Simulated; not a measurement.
# ZrPbO3 (model cell, started as cubic perovskite with Zr in the octahedra), mode at q = (-0.5, -0.5, -0.5) of 182.4i cm⁻¹, pattern of space group no. 140: energy from the parent against largest atomic shift, fitted and tested on a withheld row

System: ZrPbO3 (model cell, started as cubic perovskite with Zr in the octahedra), mode at q = (-0.5, -0.5, -0.5) of 182.4i cm⁻¹, pattern of space group no. 140, 2 Pb, 2 Zr and 6 O in the cell. Cell as run: a = 5.856, b = 5.856, c = 5.856 Å, angles 90.0, 60.0, 60.0°, 10 atoms. From the study “ZrPbO3 (model cell, started as cubic perovskite with Zr in the octahedra): a soft mode frozen in”.

Method: DFT PBEsol, scalar-relativistic, plane waves, PAW; PAW set soft_1. Settings shared by all rows: cutoff 420 eV. Each path keeps the symmetry of its pattern, so a lower phase may lie along a pattern not tried. The q mesh stands for a supercell only 8.3 Å across, so branches between the solved wavevectors are rough. Spin-orbit coupling is left out, which can matter for the heavy elements here. The starting cell was built on a prototype and not taken from a measurement, so the phase need not exist.

The table, with one value held back:

```csv
largest atomic shift (Å),energy from the parent (meV/atom)
0,0.00
0.04,-0.62
0.08,-2.45
0.14,-7.14
0.22,-15.82
0.32,-26.96
0.45,?
0.6,-8.41
```

What energy from the parent should the row at largest atomic shift = 0.45 Å hold? Fit a suitable law to the other rows.

**Law.** Measured from the parent, where it is zero, the energy is expanded in even powers of the amplitude, as for a mode whose two signs are alike. In symbols, E = c2 u² + c4 u⁴ + c6 u⁶, with energy from the parent in meV/atom.

**Fit.** Least squares on 6 rows gives c2 = -388.605, c4 = 1307.56 and c6 = -813.873.

```csv
largest atomic shift (Å),computed,fit,computed − fit
0.04,-0.62,-0.618,-0.002
0.08,-2.45,-2.434,-0.016
0.14,-7.14,-7.120,-0.020
0.22,-15.82,-15.838,0.018
0.32,-26.96,-26.956,-0.004
0.6,-8.41,-8.410,0.000
```

The quadratic term is negative, so the parent is unstable along this mode; the fit's minimum lies at u = 0.422 Å, 32.3 meV/atom down.

**Prediction.** At largest atomic shift = 0.45 Å the law predicts -31.833 meV/atom. The computed value is -32.50 meV/atom, 0.667 below the prediction (2.1 % of it). The row lies between fitted rows, so this is an interpolation. The miss is 52 times the rms residual of the fit, 0.013.

So the prediction fails: the law follows the fitted rows but not this one.

Wall times in the study that this comes from, which may hold more runs than are used here (PBEsol, ZrPbO3, cutoff 420 eV), all on 8 threads of Arm Neoverse V2, shared host:

| run | atoms | k-mesh | q-mesh | runs | wall time |
| --- | --- | --- | --- | --- | --- |
| SCF | 5 | 4×4×4 | – | 1 | 0.46 s |
| cell relaxation | 5 | 8×8×8 | – | 2 | 1.6 to 2.9 s each |
| DFPT phonons | 5 | 8×8×8 | – | 1 | 34 s |
| cell relaxation | 5 | 12×12×12 | – | 1 | 2.9 s |
| DFPT phonons | 5 | 12×12×12 | – | 1 | 92 s |
| DFPT phonons | 5 | 12×12×12 | 2×2×2 | 1 | 2.7 min |
| SCF | 10 | 8×8×8 | – | 8 | 1.6 to 3.2 s each |

[Logs are printed without paths, hosts, clocks, repeated set-up lines and the standing remarks that a program may print on its own settings, such as how far it seeks lower states.]

[Hosts, paths, dates, database ids (printed as entryN), source tags and the programs' standing remarks are cut or masked in the printed files.]
